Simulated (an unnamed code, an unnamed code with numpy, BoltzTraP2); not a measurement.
## Ca2TeS (invented, CuAu-ordered zincblende type): Seebeck coefficient, 900 K against p-type doping, fitted and tested on a withheld row

System: Ca2TeS (invented, CuAu-ordered zincblende type), 1 S, 1 Te and 2 Ca in the cell, space group P-4m2. Cell as run: a = 4.769, b = 4.769, c = 6.560 Å, angles 90.0, 90.0, 90.0°, 4 atoms. From the study “Band extrema and thermoelectric coefficients of Ca2TeS (invented, CuAu-ordered zincblende type)”.

Method: DFT PBE, scalar-relativistic, plane waves, PAW (unnamed code). Settings shared by all rows: cutoff 420 eV. Semilocal functionals usually give gaps that are too small, and light masses that are too light along with them. Spin–orbit coupling is left out, which can shift and split bands of the heavier elements. The structure was built on a prototype and is not known to exist; its stability against other structures was not tested.

Boltzmann transport in rigid bands with a constant relaxation time, without phonon drag. Mean of the diagonal.

The table, with one value held back:

```csv
p-type doping (cm⁻³),"Seebeck coefficient, 900 K (μV/K)"
1.000e17,1023.4
1.000e18,825.8
3.000e18,731.1
1.000e19,627.4
3.000e19,532.8
1.000e20,429.4
3.000e20,?
1.000e21,235.2
```

Q: Fit the rows given and predict the Seebeck coefficient, 900 K at p-type doping = 3.000e20 cm⁻³.

**Law.** For a non-degenerate semiconductor the Seebeck coefficient moves by (k/e) ln 10 = 198 μV/K for each decade of carriers, a straight line in log10 n. Only rows with |S| over 200 μV/K (a picked bound, near the onset of degeneracy) and past any maximum of |S| are used. In symbols, S = c0 + c1 log10 n, with Seebeck coefficient, 900 K in μV/K.

**Fit.** Least squares on 7 rows: the means are 18.9934 for log10 n and 629.3 for the value; the sums about the means are Sxx = 10.5008 and Sxy = -2072.07. So c1 = Sxy/Sxx = -197.326 and c0 = 629.3 − c1 × 18.9934 = 4377.2.

```csv
p-type doping (cm⁻³),log10 n,computed,fit,computed − fit
1.000e17,17,1023.4,1022.66,0.74
1.000e18,18,825.8,825.33,0.47
3.000e18,18.477,731.1,731.21,-0.11
1.000e19,19,627.4,628.01,-0.61
3.000e19,19.477,532.8,533.88,-1.08
1.000e20,20,429.4,430.68,-1.28
1.000e21,21,235.2,233.35,1.85
```

The slope is -197 μV/K a decade, 99 % of the non-degenerate 198.

**Prediction.** At p-type doping = 3.000e20 cm⁻³, log10 n = 20.477, so the law predicts 336.56 μV/K. The computed value is 335.7 μV/K, 0.86 below the prediction (0.3 % of it). The row lies between fitted rows, so this is an interpolation. The miss is about equal to the rms residual of the fit, 1.03.

Measured cost of this study's runs, whether or not they are used above (unnamed code, PBE, Ca2TeS, 4 atoms, cutoff 420 eV), all on 2 threads of Arm Neoverse V1, shared host:

| run | k-mesh | dense mesh | runs | wall time |
| --- | --- | --- | --- | --- |
| SCF | 4×4×4 | – | 1 | 3.8 s |
| cell relaxation | 4×4×4 | – | 1 | 20 s |
| cell relaxation | 6×6×4 | – | 2 | 18 to 38 s each |
| SCF, dense-mesh levels and bands, from a saved state | 6×6×4 | 12×12×10 | 1 | 41 s |
| SCF and states at listed k-points, from a saved state | 6×6×4 | – | 1 | 43 s |

[Launcher and loader lines and one remark on files are left out of these logs.]

[Logs are printed without paths, hosts, clocks, repeated set-up lines and the standing remarks that a program may print on its own settings, such as how far it seeks lower states.]

[Hosts, paths, dates, database ids (printed as entryN), source tags and the programs' standing remarks are cut or masked in the printed files.]
